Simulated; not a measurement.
# Simulated STM of Ir(111)-(√3×√3)R30°-As, fcc site

Wanted: filled- and empty-state images of Ir(111)-(√3×√3)R30°-As, fcc site.

Method: plane-wave DFT, r2SCAN, built-in PAW, in the first sound run; inputs show where later runs differ.

### 1. The starting structure

The cell holds 13 atoms: 12 Ir and 1 As. Cell: a = 4.703 Å, b = 4.703 Å, c = 25.789 Å, α = 90.0°, β = 90.0°, γ = 60.0°. Vacuum lies along c.

### 2. Relaxation

The structure is relaxed first, because levels and dipoles at a surface follow the positions of the outer atoms.

Contents of input.yaml:

```yaml
crystal:
  lattice:
    - [4.7030203061, 0.0, 0.0]
    - [2.3515101531, 4.0729350596, 0.0]
    - [0.0, 0.0, 25.7894857258]
  atoms:
    - { symbol: Ir, position: [0.0, 0.0, 0.3295916828] }
    - { symbol: Ir, position: [0.33333333, 0.33333333, 0.3295916828] }
    - { symbol: Ir, position: [0.66666667, 0.66666667, 0.3295916828] }
    - { symbol: Ir, position: [0.0, 0.66666667, 0.4155579195] }
    - { symbol: Ir, position: [0.33333333, 0.0, 0.4155579195] }
    - { symbol: Ir, position: [0.66666667, 0.33333333, 0.4155579195] }
    - { symbol: Ir, position: [0.0, 0.33333333, 0.5015241562] }
    - { symbol: Ir, position: [0.33333333, 0.66666667, 0.5015241562] }
    - { symbol: Ir, position: [0.66666667, 0.0, 0.5015241562] }
    - { symbol: Ir, position: [0.0, 0.0, 0.5874903929] }
    - { symbol: Ir, position: [0.33333333, 0.33333333, 0.5874903929] }
    - { symbol: Ir, position: [0.66666667, 0.66666667, 0.5874903929] }
    - { symbol: As, position: [0.3333333333, 1.0, 0.6704083172] }
kpoints:
  mp_grid: { grid: [7, 7, 1] }
hamiltonian:
  xc: r2scan
scf:
  occupations: { method: fermi_dirac, width: 0.1 }
  convergence: { dr2_threshold: 1.0e-08 }
efield:
  axis: 3
  dipole_correction: true
  ramp_position: 0.97
  ramp_width: 0.06
relax:
  f_tol: 0.015
  max_steps: 90
  constraints: [{ sites: [0, 1, 2, 3, 4, 5] }]
output:
  write_potential: true
  write_density: true
  volumetric_format: npy
```

Started as:

```sh
$ dft run input.yaml --threads 8 --pin off --max-ram 12288MiB --backend cpu --events-out ev --progress --plain --runs-dir out
```

Numbers of over 12 decimals in the logs are rounded to 6 here.

What it wrote:

```text
Engine: dft, aarch64-unknown-linux-gnu
Pseudopotentials: kind: paw
Pseudopotential: Ir, paw, valence charge 17, recommended cutoff 500 eV (meta_gga), Ir.paw
Pseudopotential: As, paw, valence charge 15, recommended cutoff 500 eV (meta_gga), As.paw
Functional definition: r2SCAN
  parameter k0 = 0.174
  parameter k1 = 0.065
  parameter a1 = 4.9479
  exchange = r2scan_x(k0 = k0, k1 = k1, a1 = a1)
  correlation = r2scan_c
Crystal: 13 atoms, lattice volume = 494.000 Å³
Basis set: ecut = 500 eV, 12581 PW (Γ), exchange–correlation on 144×144×768 points (64 copies of the dense FFT grid, shifted against one another)
Bands: 132, of which v1, the nominal top of the filled ones, is band 110 counted from 1 (109 counted from 0)
Symmetry: 6 space group operations
Space group: P31m (ITA 157), of the structure as read, at distance tolerance 7.9e-5 Å
k-points: 8 of 49 (time reversal used)
Non-local potential: Ir, projectors of the file, l = 0: 3, l = 1: 2, l = 2: 2, l = 3: 1
Non-local potential: As, projectors of the file, l = 0: 2, l = 1: 2, l = 2: 3, l = 3: 1
PAW form: soft (Blöchl's): semilocal exchange-correlation on the pseudo side does not see the compensation charge
PAW frozen core: Ir, regenerated for the run's functional (the file was generated under x = pbe(κ = 0.804, μ = 0.219515), c = pbe(β = 0.066725))
PAW frozen core: As, regenerated for the run's functional (the file was generated under x = pbe(κ = 0.804, μ = 0.219515), c = pbe(β = 0.066725))
PAW one-centre angular grid: Ir, 590 points (default); XC on 160 Gauss nodes
PAW one-centre angular grid: As, 590 points (default); XC on 160 Gauss nodes
Initial density: superposition of atomic densities (neutral atoms: chi_scale 0, normalization atom), corrected by the library's trained network
Initial wavefunctions: pseudopotential atomic-orbital guess
Functional: x = r2scan, c = r2scan; τ floored in thin density (d = 2e-4 eV/Å³)
SCF iter   1: F=—  HF=-148244.828113 eV  |F-HF|=—  |Δ(HF+E_count)|=         —  Δρ=1.15e-2  dr2=1.07e1  dr2_τ=4.10e-1  ethr=1.77e-3  p=0.174 e·Å  D=6.37e-2 V/Å  ΔV_dip=-1.64 eV  dr2_dipole=4.47e0  V_vac-E_F(+/−)=3.99/5.64 eV  ⟨swp⟩=7.5  Hψ=4461  notcnv=0  defer=17
efield: sawtooth ramp at fractional position 0.9700 (set: `efield.ramp_position`, or a place that a band, a saddle search or an elastic batch's reference lends), width 0.0600; the density the first Hamiltonian is built on has a dipole p = 0.174 e·Å; the dipole correction subtracts the counter field D = 6.37e-2 V/Å, which shifts the + side's vacuum level by -1.64 eV against the − side's; the planar-averaged density in the ramp window peaks in size at 2.7e-5 e/Å³
preconditioner: auto → LDOS  [metal: Δε(μ)=0.020 eV  Ē_g=6.656 eV  σ=0.100 eV  W_gap=0.05  n_scr=108 (ndim 8)  ℏωp=17.8 eV  f_vac=0.558  D(μ)=12.64/eV (n_scr^D=94)  β→1.0]
SCF iter   2: F=—  HF=-148244.912247 eV  |F-HF|=—  |Δ(HF+E_count)|=   8.41e-2  Δρ=3.63e-3  dr2=2.21e-1  dr2_τ=6.52e-2  ethr=1.77e-3  p=0.066 e·Å  D=2.42e-2 V/Å  ΔV_dip=-0.62 eV  dr2_dipole=1.21e-2  V_vac-E_F(+/−)=4.89/5.52 eV  ⟨swp⟩=2.2  Hψ=1323  notcnv=0  defer=27
SCF iter   3: F=—  HF=-148244.913474 eV  |F-HF|=—  |Δ(HF+E_count)|=   1.23e-3  Δρ=1.36e-3  dr2=3.33e-2  dr2_τ=4.76e-3  ethr=1.01e-4  p=0.091 e·Å  D=3.34e-2 V/Å  ΔV_dip=-0.86 eV  dr2_dipole=1.31e-3  V_vac-E_F(+/−)=4.73/5.59 eV  ⟨swp⟩=2.2  Hψ=1746  notcnv=0  defer=27
SCF iter   4: F=—  HF=-148244.910312 eV  |F-HF|=—  |Δ(HF+E_count)|=   3.16e-3  Δρ=3.65e-4  dr2=1.48e-3  dr2_τ=1.47e-4  ethr=1.52e-5  p=0.084 e·Å  D=3.06e-2 V/Å  ΔV_dip=-0.79 eV  dr2_dipole=1.43e-4  V_vac-E_F(+/−)=4.77/5.56 eV  ⟨swp⟩=2.0  Hψ=1551  notcnv=0  defer=27
SCF iter   5: F=—  HF=-148244.910293 eV  |F-HF|=—  |Δ(HF+E_count)|=   1.81e-5  Δρ=1.47e-4  dr2=2.72e-4  dr2_τ=2.33e-5  ethr=6.76e-7  p=0.083 e·Å  D=3.03e-2 V/Å  ΔV_dip=-0.78 eV  dr2_dipole=5.96e-6  V_vac-E_F(+/−)=4.77/5.55 eV  ⟨swp⟩=3.0  Hψ=2023  notcnv=0  defer=27
SCF iter   6: F=—  HF=-148244.910329 eV  |F-HF|=—  |Δ(HF+E_count)|=   3.55e-5  Δρ=3.83e-5  dr2=1.42e-5  dr2_τ=1.24e-6  ethr=1.24e-7  p=0.082 e·Å  D=3.02e-2 V/Å  ΔV_dip=-0.78 eV  dr2_dipole=7.47e-8  V_vac-E_F(+/−)=4.77/5.55 eV  ⟨swp⟩=2.0  Hψ=1472  notcnv=0  defer=27
SCF iter   7: F=—  HF=-148244.910410 eV  |F-HF|=—  |Δ(HF+E_count)|=   8.07e-5  Δρ=1.48e-5  dr2=1.87e-6  dr2_τ=1.57e-7  ethr=6.49e-9  p=0.082 e·Å  D=3.01e-2 V/Å  ΔV_dip=-0.78 eV  dr2_dipole=1.09e-7  V_vac-E_F(+/−)=4.77/5.55 eV  ⟨swp⟩=2.9  Hψ=2174  notcnv=0  defer=27
SCF iter   8: F=—  HF=-148244.910410 eV  |F-HF|=—  |Δ(HF+E_count)|=   6.53e-7  Δρ=6.11e-6  dr2=3.69e-7  dr2_τ=2.30e-8  ethr=8.54e-10  p=0.082 e·Å  D=3.00e-2 V/Å  ΔV_dip=-0.77 eV  dr2_dipole=6.95e-9  V_vac-E_F(+/−)=4.77/5.54 eV  ⟨swp⟩=2.6  Hψ=1730  notcnv=0  defer=27
SCF iter   9: F=—  HF=-148244.910410 eV  |F-HF|=—  |Δ(HF+E_count)|=   2.20e-7  Δρ=2.30e-6  dr2=4.68e-8  dr2_τ=3.92e-9  ethr=1.69e-10  p=0.082 e·Å  D=3.00e-2 V/Å  ΔV_dip=-0.77 eV  dr2_dipole=3.03e-9  V_vac-E_F(+/−)=4.77/5.54 eV  ⟨swp⟩=2.6  Hψ=1682  notcnv=0  defer=27
SCF iter  10: F=—  HF=-148244.910410 eV  |F-HF|=—  |Δ(HF+E_count)|=   1.46e-8  Δρ=9.39e-7  dr2=1.12e-8  dr2_τ=5.33e-10  ethr=4.57e-12  p=0.082 e·Å  D=3.00e-2 V/Å  ΔV_dip=-0.77 eV  dr2_dipole=6.28e-10  V_vac-E_F(+/−)=4.77/5.54 eV  ⟨swp⟩=10.9  Hψ=7739  notcnv=0
SCF iter  11: F=-148244.910410 eV  HF=-148244.910410 eV  |F-HF|=4.25e-9  |Δ(HF+E_count)|=   3.41e-9  Δρ=3.84e-7  dr2=1.32e-9  dr2_τ=1.01e-10  ethr=4.57e-12  p=0.082 e·Å  D=3.00e-2 V/Å  ΔV_dip=-0.77 eV  dr2_dipole=4.99e-11  V_vac-E_F(+/−)=4.77/5.54 eV  ⟨swp⟩=10.0  Hψ=6806  notcnv=0
SCF 1 converged in 11 iterations: F = -148244.910410 eV  dr2 = 1.32e-9
  greatest PAW one-centre occupation: 1.000 electrons in one spin orbital (limit 2), on the Ir atom at site 0 (counted from 0), in its partial waves of l = 1
relax step   1: F+E_penalty+E_count = -148244.91041049 eV  Δ(F+E_penalty+E_count) = +0.000e0 eV  max|allowed force component| = 3.417e0 eV/Å  Δτ_max = 0.0000 Å  (11 SCF iters, accepted)
Initial density: handed on by an earlier stage of this run
Initial wavefunctions: those handed on with the density
iter 1 solved again at ethr=1.93e-4 eV; its pass at ethr=3.10e-3 eV (dr2=4.22e-1 eV) is discarded
SCF iter   1: F=—  HF=-148244.973945 eV  |F-HF|=—  |Δ(HF+E_count)|=         —  Δρ=5.05e-3  dr2=4.23e-1  dr2_τ=1.06e0  ethr=1.93e-4  p=0.082 e·Å  D=3.00e-2 V/Å  ΔV_dip=-0.77 eV  dr2_dipole=1.32e-1  V_vac-E_F(+/−)=4.79/5.56 eV  ⟨swp⟩=1.1  Hψ=3918  notcnv=0  defer=24
[...]
iter 1 solved again at ethr=3.75e-12 eV; its pass at ethr=3.10e-3 eV (dr2=8.21e-9 eV) is discarded
SCF iter   1: F=—  HF=-148245.484702 eV  |F-HF|=—  |Δ(HF+E_count)|=         —  Δρ=1.61e-6  dr2=8.02e-9  dr2_τ=1.75e-9  ethr=3.75e-12  p=0.064 e·Å  D=2.35e-2 V/Å  ΔV_dip=-0.61 eV  dr2_dipole=1.27e-9  V_vac-E_F(+/−)=4.90/5.51 eV  ⟨swp⟩=2.2  Hψ=3822  notcnv=0
efield: sawtooth ramp at fractional position 0.9700 (kept from the solve that this one continues, or follows in the run), width 0.0600; the density the first Hamiltonian is built on has a dipole p = 0.064 e·Å; the dipole correction subtracts the counter field D = 2.35e-2 V/Å, which shifts the + side's vacuum level by -0.61 eV against the − side's; the planar-averaged density in the ramp window peaks in size at 1.0e-5 e/Å³
preconditioner: auto → LDOS  [metal: Δε(μ)=0.050 eV  Ē_g=6.875 eV  σ=0.100 eV  W_gap=0.12  n_scr=108 (ndim 8)  ℏωp=17.8 eV  f_vac=0.566  D(μ)=12.71/eV (n_scr^D=94)  β→1.0]
iter 2 met the thresholds in force, and the SCF goes on: an eigenvalue changes by 5.28 meV, over its tolerance of 3.16 meV (output.eigenvalues, Limitations)
SCF iter   2: F=-148245.484702 eV  HF=-148245.484702 eV  |F-HF|=2.68e-9  |Δ(HF+E_count)|=   9.58e-9  Δρ=7.82e-7  dr2=6.04e-9  dr2_τ=5.33e-10  ethr=3.66e-12  p=0.064 e·Å  D=2.35e-2 V/Å  ΔV_dip=-0.61 eV  dr2_dipole=1.42e-11  V_vac-E_F(+/−)=4.90/5.51 eV  ⟨swp⟩=10.4  Hψ=7536  notcnv=0
iter 3 met the thresholds in force, and the SCF goes on: an eigenvalue changes by 4.07 meV, over its tolerance of 3.16 meV (output.eigenvalues, Limitations)
SCF iter   3: F=-148245.484702 eV  HF=-148245.484702 eV  |F-HF|=1.11e-9  |Δ(HF+E_count)|=  4.37e-10  Δρ=2.65e-7  dr2=6.16e-10  dr2_τ=4.32e-11  ethr=2.76e-12  p=0.064 e·Å  D=2.35e-2 V/Å  ΔV_dip=-0.61 eV  dr2_dipole=1.26e-11  V_vac-E_F(+/−)=4.90/5.51 eV  ⟨swp⟩=8.0  Hψ=7492  notcnv=0
Mixer restart at iter 3: flushing history
SCF iter   4: F=-148245.484702 eV  HF=-148245.484702 eV  |F-HF|=5.15e-8  |Δ(HF+E_count)|=   2.65e-9  Δρ=7.60e-7  dr2=3.89e-8  dr2_τ=4.42e-10  ethr=1.00e-12  p=0.064 e·Å  D=2.35e-2 V/Å  ΔV_dip=-0.61 eV  dr2_dipole=1.31e-8  V_vac-E_F(+/−)=4.90/5.51 eV  ⟨swp⟩=3.2  Hψ=2267  notcnv=0  κ⁻¹=1.0e0(r=1)
SCF iter   5: F=-148245.484701 eV  HF=-148245.484702 eV  |F-HF|=8.33e-7  |Δ(HF+E_count)|=   5.68e-9  Δρ=2.25e-6  dr2=5.95e-7  dr2_τ=4.32e-9  ethr=1.00e-12  p=0.064 e·Å  D=2.35e-2 V/Å  ΔV_dip=-0.61 eV  dr2_dipole=2.43e-7  V_vac-E_F(+/−)=4.90/5.51 eV  ⟨swp⟩=2.1  Hψ=1464  notcnv=0  κ⁻¹=1.1e-2(r=2)
SCF iter   6: F=-148245.484702 eV  HF=-148245.484702 eV  |F-HF|=9.54e-8  |Δ(HF+E_count)|=   4.25e-9  Δρ=1.38e-6  dr2=9.20e-8  dr2_τ=1.66e-9  ethr=1.00e-12  p=0.064 e·Å  D=2.35e-2 V/Å  ΔV_dip=-0.61 eV  dr2_dipole=5.29e-9  V_vac-E_F(+/−)=4.90/5.51 eV  ⟨swp⟩=2.2  Hψ=1511  notcnv=0  κ⁻¹=1.6e-3(r=3)
SCF iter   7: F=-148245.484702 eV  HF=-148245.484702 eV  |F-HF|=1.89e-9  |Δ(HF+E_count)|=   2.53e-9  Δρ=2.73e-7  dr2=1.76e-9  dr2_τ=6.48e-11  ethr=1.00e-12  p=0.064 e·Å  D=2.35e-2 V/Å  ΔV_dip=-0.61 eV  dr2_dipole=8.76e-12  V_vac-E_F(+/−)=4.90/5.51 eV  ⟨swp⟩=8.6  Hψ=7223  notcnv=0
SCF 6 converged in 7 iterations: F = -148245.484702 eV  dr2 = 1.76e-9
NSCF: frozen V_eff on 8 k-points
the band table was solved once a step of the walk had ended and its energy, with any forces and stress, was formed, with the checks that follow a solve (4449 applications of the Hamiltonian). They found nothing against the state; the energy, forces and stress were not computed again (output.eigenvalues in the input reference)
WARN: The output density's exchange-correlation potential varies sharply where the density is thin. Do not read a vacuum level from v_tot or v_xc, or from such a field of the output density. On a cell that repeats whose density bears no net charge and no dipole along the vacuum's axis use v_es (v_loc + v_h of the components); under efield.dipole_correction with no amplitude use v_es + v_field, which holds any externa [...]
SCF converged after 7 iterations
an eigenvalue changed by more than its tolerance at an iteration that met the thresholds in force, so the SCF went on 2 times, its first undamped step at iteration 3: the last check found none over its tolerance
Free energy (F): -148245.484702 eV
Harris-Foulkes:  -148245.484702 eV  (|F-HF|=1.89e-9)
Internal energy: -148245.070919 eV  (E = F + TS)
E sigma→0 (E₀):  -148245.277811 eV
Entropy (-TS):   -0.413783 eV (-31.829 meV/atom)
Fermi energy:    5.977220 eV
Dipole field:    D = 0.023529 V/Å  (p = 0.064235 e·Å, saw-weighted, corrected)
Work function:   Φ+ = 4.9015 eV   Φ− = 5.5083 eV
Levels:          The Fermi level and band energies are counted from a zero that moves with the ramp; work functions are not
--- Per-component energies (eV) ---
  E_band       = -5448.160538
  E_kinetic    = 7571.624332
  E_local      = -403560.074374  (includes V_loc(G=0)·N_el)
  E_nonlocal   = 220.552898
  E_hartree    = 198397.409194
  E_xc         = -3130.912571
  E_vxc        = -4075.716715  (∫ρ·V_xc dr)
  E_paw        = -112844.319085  (= ΣΔE_a)
  E_vpaw       = -2656.637225  (= ΣTr[D̂ρ^β])
  E_aug_tail   = -0.000156  (compensation charges beyond the density's cutoff)
  E_vtau       = 253.554359  (kinetic-family band-sum trace: ∫τ·v_τ [+ j·A + Jᵃ·Aᵃ] dr)
  E_efield     = 0.000756  (sawtooth field / dipole correction)
  E_vefield    = 3.731608  (∫n·V_field dr)
  E_ewald      = 165105.908217
  E_core_change = -5.260130  (= ΣΔE_core)
  E_smearing   = -0.413783  (= −TS)
  E_closure    = 0.000000  (closes the sum)
  Σ components = -148245.484702   (vs F -148245.484702, Δ=0.00e0)
--- Forces (eV/Å), atoms counted from 1 ---
  atom   1  Ir     0.11735661    -0.00000000     0.46498549
  atom   2  Ir    -0.05867831    -0.10163381     0.46498549
  atom   3  Ir    -0.05867831     0.10163381     0.46498549
  atom   4  Ir     0.00000000    -0.00000000    -0.17037752
  atom   5  Ir     0.00000000     0.00000000    -1.05840253
  atom   6  Ir     0.00000000    -0.00000000    -0.17037752
  atom   7  Ir    -0.00134046     0.00232174     0.00025206
  atom   8  Ir    -0.00134046    -0.00232174     0.00025206
  atom   9  Ir     0.00268091    -0.00000000     0.00025206
  atom  10  Ir     0.00046237    -0.00000000     0.00119617
  atom  11  Ir    -0.00023119    -0.00040043     0.00119617
  atom  12  Ir    -0.00023119     0.00040043     0.00119617
  atom  13  As    -0.00000000     0.00000000    -0.00014384
  max |Σ_I F_I| component: 2.67e-7 eV/Å
--- Band table (eV; the first three rows and the last of 8) ---
  k-point 0: bands = [... 106 lower, 5.1181, 5.3147, 5.9295, 5.9295, 6.1137, 6.1318, 6.1318, 6.4356, ... 18 higher]
  k-point 1: bands = [... 106 lower, 5.0878, 5.2328, 5.4099, 5.8378, 6.0822, 6.1268, 6.4423, 6.5156, ... 18 higher]
  k-point 2: bands = [... 106 lower, 5.2702, 5.5157, 5.6727, 5.8977, 6.2966, 6.3708, 6.5025, 6.7019, ... 18 higher]
  k-point 7: bands = [... 106 lower, 5.5416, 5.6221, 5.8416, 5.9530, 6.1037, 6.1444, 6.1825, 6.3828, ... 18 higher]
--- Relaxed structure (5 steps of the walk, 4 accepted, 0 SCFs on fresh bases) ---
  F+E_penalty+E_count = -148245.48470224 eV   max|allowed force component| = 2.686e-3 eV/Å
  atoms:
    - { symbol: Ir, position: [1.6666666309170168e-9, 0.0, 0.329592] }
    - { symbol: Ir, position: [0.333333, 0.333333, 0.329592] }
    - { symbol: Ir, position: [0.666667, 0.666667, 0.329592] }
    - { symbol: Ir, position: [-5.551115123125783e-17, 0.666667, 0.415558] }
    - { symbol: Ir, position: [0.333333, 0, 0.415558] }
    - { symbol: Ir, position: [0.666667, 0.333333, 0.415558] }
    - { symbol: Ir, position: [0.00397946, 0.329354, 0.500574] }
    - { symbol: Ir, position: [0.333333, 0.670646, 0.500574] }
    - { symbol: Ir, position: [0.662687, -2.1660895721152459e-19, 0.500574] }
    - { symbol: Ir, position: [0.000424776, 0, 0.587030] }
    - { symbol: Ir, position: [0.333333, 0.332909, 0.587030] }
    - { symbol: Ir, position: [0.666242, 0.667091, 0.587030] }
    - { symbol: As, position: [0.333333, 1.0, 0.658833] }
```

It took 96 s on 8 threads of Arm Neoverse V2, shared host; peak memory 4 GiB; 12 min of CPU time.

Relaxation path:

```csv
step,energy less that of the first step (eV),largest force component (eV/Å)
1,0.0000,3.4174
2,-0.5235,0.8568
3,-0.5160,0.3415
4,-0.5740,0.0759
5,-0.5743,0.0027
```

Relaxation step 3 was tried and not accepted.

The run keeps the 6 symmetry operations that it works with, so distortions that break them were not tested.

The atoms that moved most (Å):

```csv
atom,dx,dy,dz,length
As13,0.000,0.000,-0.299,0.299
Ir9,-0.019,0.000,-0.025,0.031
Ir7,0.009,-0.016,-0.025,0.031
Ir8,0.009,0.016,-0.025,0.031
Ir12,-0.001,0.002,-0.012,0.012
Ir10,0.002,0.000,-0.012,0.012
Ir11,-0.001,-0.002,-0.012,0.012
```

Numbers from this step:

```yaml
energy_at_zero_smearing: -148245.2778 eV
work_function_upper_face: 4.902 eV
work_function_lower_face: 5.508 eV
dipole_along_the_normal: 0.06424 e·Å
step_between_the_vacuum_levels: -0.6068 eV
```

The relaxation took 5 steps and lowered the energy by 0.57 eV; the largest force on the free atoms ends at 0.0027 eV/Å.

The work function of the upper face is 4.90 eV.

[end of part 1 of 3]

[Logs are printed without paths, hosts, clocks, repeated set-up lines and the standing remarks that a program may print on its own settings, such as how far it seeks lower states.]

[Hosts, paths, dates, database ids (printed as entryN), source tags and the programs' standing remarks are cut or masked in the printed files.]
